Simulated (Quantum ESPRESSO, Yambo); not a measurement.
An input for Yambo 5.3.0 (SnF2 (1T monolayer)):

```
HF_and_locXC
gw0
dyson
ppa
em1d
rim_cut
rim_w
RandQpts= 3000000
RandGvec= 100 RL
CUTGeo= "slab z"
RandGvecW= 9 RL
EXXRLvcs= 84 Ry
VXCRLvcs= 336 Ry
Chimod= "HARTREE"
% BndsRnXp
 1 | 134 |
%
NGsBlkXp= 10.5 Ry
% LongDrXp
 1 | 1 | 0 |
%
% GbndRnge
 1 | 134 |
%
DysSolver= "n"
ExtendOut
PPAPntXp= 27.21138 eV
% QPkrange
 12 | 12 | 17 | 20 |
 1 | 1 | 17 | 20 |
 9 | 9 | 17 | 20 |
%
```

```sh
OMP_NUM_THREADS=1 mpirun -n 4 yambo -F gw1.in -J gw1 -C gw1 > gw1.log
```

The stored states that it reads are on a 9×9×1 mesh. The cell holds 3 atoms: 1 Sn and 2 F. Its edges and angles: a = 3.489 Å, b = 3.489 Å, c = 14.000 Å, α = 90.0°, β = 90.0°, γ = 120.0°. Vacuum lies along c.

**Question.** Estimate wall time and host memory on 4 MPI ranks of Arm Neoverse V1, shared host.

It took 20 min; on shared hardware allow 9.9 min to 40 min. Peak host memory was 3.8 GiB.

The screening grows as filled bands × empty bands × pairs of k points, times the square of the screening basis for the matrix.

[Paths, hosts, dates, memory and timing lines, banners, echoed tables and standing remarks are left out of the program output.]

[Logs are printed without paths, hosts, clocks, repeated set-up lines and the standing remarks that a program may print on its own settings, such as how far it seeks lower states.]

[Runs of the session that timed out or met a known fault of the program may be left out.]

[Hosts, paths, dates, database ids (printed as entryN), source tags and the programs' standing remarks are cut or masked in the printed files.]

[This study's Quantum ESPRESSO runs used version 7.5.]
